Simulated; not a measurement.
# AlH3 (model cell, started as ReO3 type): following an unstable mode, part 3 of 3

Aim: this structure of AlH3 (model cell, started as ReO3 type) is to be tested for unstable modes, and one is followed downhill.

DFT PBEsol, scalar-relativistic, plane waves, PAW.

So far. Step 5 (Energy along the mode, all amplitudes (two of the runs …): The lowest of the steps tried is at 0.45 Å, 7.04 meV/atom below the parent; the bottom of the well need not coincide with a step. Step 7 (The new phase in its own primitive cell): The largest force component left is 0.62 meV/Å and the pressure is -0.003 GPa, within the tolerances set. The cell now holds 8.67 Å³/atom. The relaxed cell has a, b, c = 4.801, 6.452, 4.479 Å (conventional setting).

The structure was built from a prototype and need not be the compound's stable phase.

**8. Modes of the new phase, k-mesh 8×8×8**

A relaxed structure may still be a saddle point, so its zone-centre modes are computed. The response to a homogeneous field gives the Born charges and the dielectric tensor, and its change with displacement the Raman tensors.

File input.yaml:

```yaml
crystal:
  lattice:
    - [-2.4006196416, 3.2261957219, 2.2395709014]
    - [2.4006196416, -3.2261957219, 2.2395709014]
    - [2.4006196416, 3.2261957219, -2.2395709014]
  atoms:
    - { symbol: Al, position: [0.0, 0.0, 0.0] }
    - { symbol: Al, position: [0.5, 0.0, 0.5] }
    - { symbol: H, position: [0.1767628966, 0.0, 0.6767628966] }
    - { symbol: H, position: [0.8232371034, 0.0, 0.3232371034] }
    - { symbol: H, position: [0.1767628966, 0.5, 0.1767628966] }
    - { symbol: H, position: [0.8232371034, 0.5, 0.8232371034] }
    - { symbol: H, position: [0.6061239475, 0.8561239475, 0.75] }
    - { symbol: H, position: [0.3938760525, 0.1438760525, 0.25] }
kpoints:
  mp_grid: { grid: [8, 8, 8] }
hamiltonian:
  xc: pbesol
scf:
  occupations: { method: fixed }
output:
  eigenvalues: true
phonons:
  method: dfpt
  dielectric: true
  rigid_motions: translations
  raman: true
```

The run is started by

```bash
$ dft run input.yaml --threads 4 --pin off --max-ram 7168MiB --backend cpu --events-out ev --progress --plain --runs-dir out
```

Numbers of over 12 decimals in the logs are rounded to 6 here.

The log of the run:

```text
[...]
Crystal: 8 atoms, lattice volume = 69.381 Å³
Basis set: ecut = 420 eV, 1357 PW (Γ), exchange–correlation on 64×64×64 points (8 copies of the dense FFT grid, shifted against one another)
Bands: 14, of which v1, the nominal top of the filled ones, is band 6 counted from 1 (5 counted from 0)
Symmetry: 8 space group operations
k-points: 260 of 512 (irreducible under 1 space group operation, time reversal used)
[...]
SCF iter   1: F=—  HF=-1142.883259 eV  |F-HF|=—  |Δ(HF+E_count)|=         —  Δρ=7.84e-3  dr2=2.93e-2  ethr=1.77e-3  ⟨swp⟩=4.9  Hψ=19123  notcnv=0  defer=1410
[...]
SCF iter   7: F=-1142.874002 eV  HF=-1142.874002 eV  |F-HF|=6.82e-12  |Δ(HF+E_count)|=  6.21e-11  Δρ=9.29e-8  dr2=4.01e-12  ethr=1.00e-12  ⟨swp⟩=11.2  Hψ=25069  notcnv=0
SCF 1 converged in 7 iterations: F = -1142.874002 eV  dr2 = 4.01e-12
[...]
NSCF: frozen V_eff on 4 k-points
DFPT response loops at Γ: preconditioner auto → none (the input reference at scf.mixing.eps_inf says where Resta's filter doesn't serve); β = 0.50; Broyden in place of MSR1
── the response to a field inside a basis, on 10×10×10 k-points: an SCF that follows is theirs, and a resumed run solves both again ──
Bands: 7, of which v1, the nominal top of the filled ones, is band 6 counted from 1 (5 counted from 0)
k-points: 170 of 1000
[...]
Eigensolver: Dense (170 Hₖ)
SCF iter   1: F=—  HF=-1142.874723 eV  |F-HF|=—  |Δ(HF+E_count)|=         —  Δρ=2.69e-4  dr2=8.34e-6  ethr=1.00e-1
[...]
SCF iter   4: F=-1142.874734 eV  HF=-1142.874734 eV  |F-HF|=5.68e-12  |Δ(HF+E_count)|=   6.06e-9  Δρ=2.42e-7  dr2=3.11e-11  ethr=4.69e-11
SCF 1 converged in 4 iterations: F = -1142.874734 eV  dr2 = 3.11e-11
[...]
SCF converged after 7 iterations
Free energy (F): -1142.874002 eV
[...]
Internal energy: -1142.874002 eV  (E = F + TS)
E sigma→0 (E₀):  -1142.874002 eV
Fermi energy:    2.153044 eV
[...]
--- Band table (eV; the first three rows and the last of 260) ---
  k-point 0: bands = [... 2 lower, -1.0238, -0.8961, 0.7307, 0.8197, 2.9701, 6.5028, 6.9807, 7.1468, ... 4 higher]
  k-point 1: bands = [... 2 lower, -1.0590, -0.9116, 0.5857, 0.7442, 3.4725, 6.6355, 6.8624, 7.0808, ... 4 higher]
  k-point 2: bands = [... 2 lower, -0.9343, -0.9171, 0.2001, 0.4951, 4.2511, 6.3824, 6.9713, 7.3007, ... 4 higher]
  k-point 259: bands = [... 2 lower, -2.7646, -2.6156, -2.3255, 2.1530, 4.9957, 7.7073, 8.9996, 9.3671, ... 4 higher]
--- Phonons (Γ-DFPT): 9 representative perturbations + reference, on 260 of 512 k-points (Σ response iterations 27) ---
  k mesh reduced under 1 symmetry operation, with k and −k counted as one. Each operation leaves every solved perturbation unchanged. A smaller set is not considered because the run solves the response to a homogeneous field
  ASR residual: 2.770e-5 → 0.000e0 eV/Å²; symmetrization residual: 1.784e-7 eV/Å²
  ASR residual per site (eV/Å²): 8.56e-6 8.56e-6 2.77e-5 2.77e-5 2.77e-5 2.77e-5 1.05e-5 1.05e-5
  Γ frequencies (cm⁻¹): -329.45 0.00 0.00 0.00 299.98 305.96 362.46 525.34 554.49 571.82 606.76 731.01 756.85 808.70 834.06 892.26 935.66 1025.29 1499.44 1603.00 1656.53 1797.37 1826.78 2025.46
  ε∞ (high-frequency dielectric tensor):
        4.665419     0.000000     0.000000
        0.000000     4.743586     0.000000
        0.000000     0.000000     4.407852
  softest optical mode at Γ: -329.45 cm⁻¹; the repairs (sum rule, projections) moved no ω² at Γ by more than (2.95 cm⁻¹)²
  Born effective charges Z* (e; rows j = field, columns β = displacement):
    site 0:
         2.79467   -0.00000    0.00000
        -0.00000    2.66319    0.47129
        -0.00000   -0.52388    2.57389
    site 1:
         2.79467   -0.00000    0.00000
        -0.00000    2.66319   -0.47129
         0.00000    0.52388    2.57389
    site 2:
        -1.08671    0.00000    0.44462
         0.00000   -0.61648   -0.00000
         0.44761   -0.00000   -0.96693
    site 3:
        -1.08671    0.00000    0.44462
         0.00000   -0.61648   -0.00000
         0.44761   -0.00000   -0.96693
    site 4:
        -1.08671   -0.00000   -0.44462
        -0.00000   -0.61648   -0.00000
        -0.44761   -0.00000   -0.96693
    site 5:
        -1.08671   -0.00000   -0.44462
        -0.00000   -0.61648   -0.00000
        -0.44761   -0.00000   -0.96693
    site 6:
        -0.62126    0.00000   -0.00000
         0.00000   -1.43023   -0.00000
        -0.00000   -0.00000   -0.64003
    site 7:
        -0.62126    0.00000   -0.00000
         0.00000   -1.43023   -0.00000
        -0.00000   -0.00000   -0.64003
  Z* charge neutrality: 7.946e-4 e pre-enforcement
  solved inside a basis spanned on kpoints, on 10×10×10 k-points: ε∞ is read to err by 1.5e-2, Z* by 1.1e-2 e (field_mesh: kpoints solves on kpoints); Z* is corrected for what the basis lacks
  Raman tensors (in the event stream and the table raman_tensors.tsv): an entry may err by 1.2e-2 Å², one of the second-order susceptibility by 3.0e-20 pm/V (basis, points and sum rule); their sum over the sites missed zero by 8.882e-16 Å² ahead of its enforcement
  optical modes at Γ without the LO–TO term, one row a degenerate level:
      ω (cm⁻¹)  modes    IR ((D/Å)²/amu)  static Raman (Å⁴/amu)  depolarisation
       -329.45      1             0.0000                12.2095           0.750
        299.98      1            10.1916                 0.0000               —
        305.96      1             4.8176                 0.0000               —
        362.46      1             0.0000                 0.0000               —
        525.34      1            63.6410                 0.0000               —
        554.49      1             0.0000               125.8978           0.750
        571.82      1            29.1171                 0.0000               —
        606.76      1             0.4748                 0.0000               —
        731.01      1             0.0000              1853.9480           0.016
        756.85      1            58.3567                 0.0000               —
        808.70      1             0.0000                 0.0000               —
        834.06      1             0.0000                 2.6637           0.750
        892.26      1            26.5792                 0.0000               —
        935.66      1             0.0000                15.4568           0.750
       1025.29      1             0.0000                10.5689           0.605
       1499.44      1             0.0000               212.9407           0.750
       1603.00      1             0.0000               115.7659           0.750
       1656.53      1            72.3906                 0.0000               —
       1797.37      1            93.1215                 0.0000               —
       1826.78      1            73.9741                 0.0000               —
       2025.46      1             0.0000                14.9991           0.750
  optical modes at Γ + LO–TO along q̂ = [1.0000, 0.0000, 0.0000]:
      ω (cm⁻¹)  modes    IR ((D/Å)²/amu)  static Raman (Å⁴/amu)  depolarisation
       -329.45      1             0.0000                12.2095           0.750
        299.98      1            10.1916                 0.0000               —
        305.96      1             4.8176                 0.0000               —
        362.46      1             0.0000                 0.0000               —
        554.49      1             0.0000               125.8978           0.750
        571.82      1            29.1171                 0.0000               —
        606.00      1             0.0410                 0.0000               —
        731.01      1             0.0000              1853.9480           0.016
        756.85      1            58.3567                 0.0000               —
        786.77      1            40.9782                 0.0000               —
        808.70      1             0.0000                 0.0000               —
        834.06      1             0.0000                 2.6637           0.750
        892.26      1            26.5792                 0.0000               —
        935.66      1             0.0000                15.4568           0.750
       1025.29      1             0.0000                10.5689           0.605
       1499.44      1             0.0000               212.9407           0.750
       1603.00      1             0.0000               115.7659           0.750
       1656.53      1            72.3906                 0.0000               —
       1826.78      1            73.9741                 0.0000               —
       1981.03      1           116.2180                 0.0000               —
       2025.46      1             0.0000                14.9991           0.750
  optical modes at Γ + LO–TO along q̂ = [0.0000, 1.0000, 0.0000]:
      ω (cm⁻¹)  modes    IR ((D/Å)²/amu)  static Raman (Å⁴/amu)  depolarisation
       -329.45      1             0.0000                12.2095           0.750
        305.96      1             4.8176                 0.0000               —
        350.28      1             2.4238                 0.0000               —
        362.46      1             0.0000                 0.0000               —
        525.34      1            63.6410                 0.0000               —
        554.49      1             0.0000               125.8978           0.750
        571.82      1            29.1171                 0.0000               —
        606.76      1             0.4748                 0.0000               —
        731.01      1             0.0000              1853.9480           0.016
        808.70      1             0.0000                 0.0000               —
        834.06      1             0.0000                 2.6637           0.750
        892.26      1            26.5792                 0.0000               —
        935.66      1             0.0000                15.4568           0.750
        946.34      1            39.8742                 0.0000               —
       1025.29      1             0.0000                10.5689           0.605
       1499.44      1             0.0000               212.9407           0.750
       1603.00      1             0.0000               115.7659           0.750
       1797.37      1            93.1215                 0.0000               —
       1817.14      1            98.6409                 0.0000               —
       1826.78      1            73.9741                 0.0000               —
       2025.46      1             0.0000                14.9991           0.750
  optical modes at Γ + LO–TO along q̂ = [0.0000, 0.0000, 1.0000]:
      ω (cm⁻¹)  modes    IR ((D/Å)²/amu)  static Raman (Å⁴/amu)  depolarisation
       -329.45      1             0.0000                12.2095           0.750
        299.98      1            10.1916                 0.0000               —
        328.44      1             0.8441                 0.0000               —
        362.46      1             0.0000                 0.0000               —
        525.34      1            63.6410                 0.0000               —
        554.49      1             0.0000               125.8978           0.750
        606.76      1             0.4748                 0.0000               —
        672.34      1             9.6403                 0.0000               —
        731.01      1             0.0000              1853.9480           0.016
        756.85      1            58.3567                 0.0000               —
        808.70      1             0.0000                 0.0000               —
        834.06      1             0.0000                 2.6637           0.750
        935.66      1             0.0000                15.4568           0.750
       1002.77      1            29.8526                 0.0000               —
       1025.29      1             0.0000                10.5689           0.605
       1499.44      1             0.0000               212.9407           0.750
       1603.00      1             0.0000               115.7659           0.750
       1656.53      1            72.3906                 0.0000               —
       1797.37      1            93.1215                 0.0000               —
       1981.50      1            94.1510                 0.0000               —
       2025.46      1             0.0000                14.9991           0.750
```

The job ended after 1.9 min (4 threads of Arm Neoverse V2, shared host; peak memory 1.4 GiB; 7.5 min of CPU time).

Numbers from this step:

```
sum-rule residual before enforcement                    : 2.77e-5 eV/Å²
miss of the charge sum rule                             : 7.95e-4 e
estimated error of the dielectric tensor                : 0.01454
estimated error of the Born charges                     : 0.01102 e
point group                                             : mmm
highest optical mode at the zone centre (no LO-TO term) : 2025 cm⁻¹
lowest optical zone-centre mode                         : -329.4 cm⁻¹
mean high-frequency dielectric constant                 : 4.606
largest Born charge (third of the trace)                : 2.677 e
top of the zone-centre spectrum with the field          : 2025 cm⁻¹
```

Without the LO-TO term. Patterns of degenerate modes are one choice out of their space. Modes at Γ, with each element's share of the kinetic energy (negative means imaginary):

| mode | frequency (cm⁻¹) | symmetry | Al % | H % |
| --- | --- | --- | --- | --- |
| 1 | -329.4 | B1g | 0 | 100 |
| 2 | 0.0 | acoustic | 90 | 10 |
| 3 | 0.0 | acoustic | 90 | 10 |
| 4 | 0.0 | acoustic | 90 | 10 |
| 5 | 300.0 | B2u | 87 | 13 |
| 6 | 306.0 | B1u | 92 | 8 |
| 7 | 362.5 | Au | 91 | 9 |
| 8 | 525.3 | B3u | 8 | 92 |
| 9 | 554.5 | B2g | 0 | 100 |
| 10 | 571.8 | B1u | 6 | 94 |
| 11 | 606.8 | B3u | 0 | 100 |
| 12 | 731.0 | Ag | 0 | 100 |
| 13 | 756.9 | B2u | 21 | 79 |
| 14 | 808.7 | Au | 9 | 91 |
| 15 | 834.1 | B3g | 0 | 100 |
| 16 | 892.3 | B1u | 10 | 90 |
| 17 | 935.7 | B2g | 0 | 100 |
| 18 | 1025.3 | Ag | 0 | 100 |
| 19 | 1499.4 | B3g | 0 | 100 |
| 20 | 1603.0 | B1g | 0 | 100 |
| 21 | 1656.5 | B2u | 2 | 98 |
| 22 | 1797.4 | B3u | 2 | 98 |
| 23 | 1826.8 | B1u | 2 | 98 |
| 24 | 2025.5 | B3g | 0 | 100 |

Displacements in mode 1 (-329.4 cm⁻¹), the largest set to 1:
```
Al1  0.00  0.00  0.00
Al2  0.00  0.00  0.00
H3   0.96  0.00  1.00
H4  -0.96  0.00 -1.00
H5   0.96  0.00 -1.00
H6  -0.96  0.00  1.00
H7   0.00  0.00  0.00
H8   0.00  0.00  0.00
```

Displacements in mode 8 (525.3 cm⁻¹), the largest set to 1:
```
Al1 -0.09  0.00  0.00
Al2 -0.09  0.00  0.00
H3   0.67  0.00  0.48
H4   0.67  0.00  0.48
H5   0.67  0.00 -0.48
H6   0.67  0.00 -0.48
H7   1.00  0.00  0.00
H8   1.00  0.00  0.00
```

Optical modes at the zone centre, without and with the macroscopic field of the longitudinal modes; each column is sorted by frequency, so a row need not hold one and the same mode. Modes with and without the field, by row:

| rank among optical modes | no field (cm⁻¹) | q along (1, 0, 0) (cm⁻¹) | q along (0, 1, 0) (cm⁻¹) | q along (0, 0, 1) (cm⁻¹) |
| --- | --- | --- | --- | --- |
| 1 | -329.4 | -329.4 | -329.4 | -329.4 |
| 2 | 300 | 300 | 306 | 300 |
| 3 | 306 | 306 | 350.3 | 328.4 |
| 4 | 362.5 | 362.5 | 362.5 | 362.5 |
| 5 | 525.3 | 554.5 | 525.3 | 525.3 |
| 6 | 554.5 | 571.8 | 554.5 | 554.5 |
| 7 | 571.8 | 606 | 571.8 | 606.8 |
| 8 | 606.8 | 731 | 606.8 | 672.3 |
| 9 | 731 | 756.9 | 731 | 731 |
| 10 | 756.9 | 786.8 | 808.7 | 756.9 |
| 11 | 808.7 | 808.7 | 834.1 | 808.7 |
| 12 | 834.1 | 834.1 | 892.3 | 834.1 |
| 13 | 892.3 | 892.3 | 935.7 | 935.7 |
| 14 | 935.7 | 935.7 | 946.3 | 1003 |
| 15 | 1025 | 1025 | 1025 | 1025 |
| 16 | 1499 | 1499 | 1499 | 1499 |
| 17 | 1603 | 1603 | 1603 | 1603 |
| 18 | 1656 | 1656 | 1797 | 1656 |
| 19 | 1797 | 1827 | 1817 | 1797 |
| 20 | 1827 | 1981 | 1827 | 1982 |
| 21 | 2026 | 2026 | 2026 | 2026 |

Born charge (rows field, columns displacement) (e), principal values of the symmetric part by kind of site:

| atom | atoms with these values | low | middle | high | mean |
| --- | --- | --- | --- | --- | --- |
| Al1 | 2 | 2.57 | 2.67 | 2.79 | 2.68 |
| H3 | 4 | -1.48 | -0.62 | -0.58 | -0.89 |
| H7 | 2 | -1.43 | -0.64 | -0.62 | -0.90 |

In full for Al1:

```
 2.79  0.00  0.00
 0.00  2.66  0.47
 0.00 -0.52  2.57
```

High-frequency dielectric tensor:

```
4.67 0.00 0.00
0.00 4.74 0.00
0.00 0.00 4.41
```

Transverse modes; imaginary modes are left out. Lines of the infrared spectrum (strongest = 100):

| position (cm⁻¹) | label | relative intensity |
| --- | --- | --- |
| 300 | B2u | 11 |
| 306 | B1u | 5.2 |
| 362 | Au | 0.0 |
| 525 | B3u | 68 |
| 554 | B2g | 0.0 |
| 572 | B1u | 31 |
| 607 | B3u | 0.5 |
| 731 | Ag | 0.0 |
| 757 | B2u | 63 |
| 809 | Au | 0.0 |
| 834 | B3g | 0.0 |
| 892 | B1u | 29 |
| 936 | B2g | 0.0 |
| 1025 | Ag | 0.0 |
| 1499 | B3g | 0.0 |
| 1603 | B1g | 0.0 |
| 1656 | B2u | 78 |
| 1797 | B3u | 100 |
| 1827 | B1u | 79 |
| 2026 | B3g | 0.0 |

Activity x (w_L - w)^4 (n + 1)/w, 532 nm, 300 K; imaginary modes are left out; the tensors are static ones, while 532 nm light lies above the computed direct gap, where resonance would change the heights; modes without the macroscopic field alone. Raman lines, with heights relative to the strongest:

| position (cm⁻¹) | label | relative intensity |
| --- | --- | --- |
| 300 | B2u | 0.0 |
| 306 | B1u | 0.0 |
| 362 | Au | 0.0 |
| 525 | B3u | 0.0 |
| 554 | B2g | 10 |
| 572 | B1u | 0.0 |
| 607 | B3u | 0.0 |
| 731 | Ag | 100 |
| 757 | B2u | 0.0 |
| 809 | Au | 0.0 |
| 834 | B3g | 0.1 |
| 892 | B1u | 0.0 |
| 936 | B2g | 0.6 |
| 1025 | Ag | 0.4 |
| 1499 | B3g | 4.6 |
| 1603 | B1g | 2.3 |
| 1656 | B2u | 0.0 |
| 1797 | B3u | 0.0 |
| 1827 | B1u | 0.0 |
| 2026 | B3g | 0.2 |

Before it was imposed, the acoustic sum rule was missed by 2.8e-5 eV/Å² and the charge sum rule by 7.9e-4 e. Small misses are needed for a sound result but don't prove that mesh and cutoff are converged. The lowest optical mode is imaginary, 329.4i cm⁻¹, so the energy falls along it.

**9. Results**

```yaml
unstable_mode_of_the_parent: q = (-0.5, -0.5, -0.5), 315i cm⁻¹
depth_at_the_lowest_point_sampled: 7.04 meV/atom
largest_atomic_shift_at_that_point: 0.45 Å
space_group_reached_within_0p01_a: Imma
energy_gained_over_the_parent_first_relaxation_on_the_mesh_of_the_frozen_mode: 23.8 meV/atom
volume_per_atom_phase_reached: 8.67 Å³
gap_on_the_k_mesh_phase_reached: 0.817 eV
lowest_optical_zone_centre_mode_phase_reached: -329 cm⁻¹
highest_optical_mode_at_the_zone_centre_no_lo_to_term_phase_reached: 2025 cm⁻¹
```

Along this mode the structure falls into Imma, 23.8 meV/atom below the parent. At the parent's cell the well is 7.036 meV/atom deep on the steps tried, with its lowest point at a shift of 0.45 Å. Relaxing atoms and cell changes the gain by +16.78 meV/atom against the lowest step (energies at zero smearing). Most of the total comes from this relaxation. The new phase still has an imaginary mode at the zone centre of its cell, so it is a saddle point on the way to a lower structure. Of the 4 patterns followed to their end from this parent, this one ends 16.4 meV/atom above the lowest, R-3c. Each path keeps the symmetry of its pattern, so a lower phase may lie along a pattern not tried. The starting cell was built on a prototype and not taken from a measurement, so the phase need not exist.

[Logs are printed without paths, hosts, clocks, repeated set-up lines and the standing remarks that a program may print on its own settings, such as how far it seeks lower states.]

[Hosts, paths, dates, database ids (printed as entryN), source tags and the programs' standing remarks are cut or masked in the printed files.]
